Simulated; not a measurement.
Mo wire along [110], 17 atoms a period: electronic bands.

Level of theory: DFT PBE, plane waves, PAW; bands of a perfect wire; PAW set soft_1. Run with cutoff 420 eV, 1×1×19 k-mesh, Fermi-Dirac occupations, smearing width 0.05 eV, PAW set soft 1. The program's warnings: xc potential rough in thin density.

Electronic bands along the path, in eV, zero at the Fermi level; # counts the bands kept:

| point | #48 | #49 | #50 | #51 | #52 | #53 | #54 | #55 |
| --- | --- | --- | --- | --- | --- | --- | --- | --- |
| Γ | -0.26 | -0.13 | -0.07 | 0.08 | 0.22 | 0.26 | 0.37 | 0.43 |
| halfway | -0.48 | -0.30 | -0.10 | -0.05 | 0.28 | 0.28 | 0.32 | 0.47 |
| Z | -0.55 | -0.53 | -0.39 | -0.16 | -0.14 | 0.07 | 0.13 | 0.15 |

Question: What does this show?

Of the bands kept, 4 cross the Fermi level on this path. An even count of 238 valence electrons could fill 119 bands, but bands overlap in energy here, so the system is a metal.

Cost of the run (SCF, bands and DOS, PBE, Mo, 17 atoms, k-mesh 1×1×19, cutoff 420 eV): 2.5 min of wall time on 4 threads of Arm Neoverse V2, shared host.

[Hosts, paths, dates, database ids (printed as entryN), source tags and the programs' standing remarks are cut or masked in the printed files.]
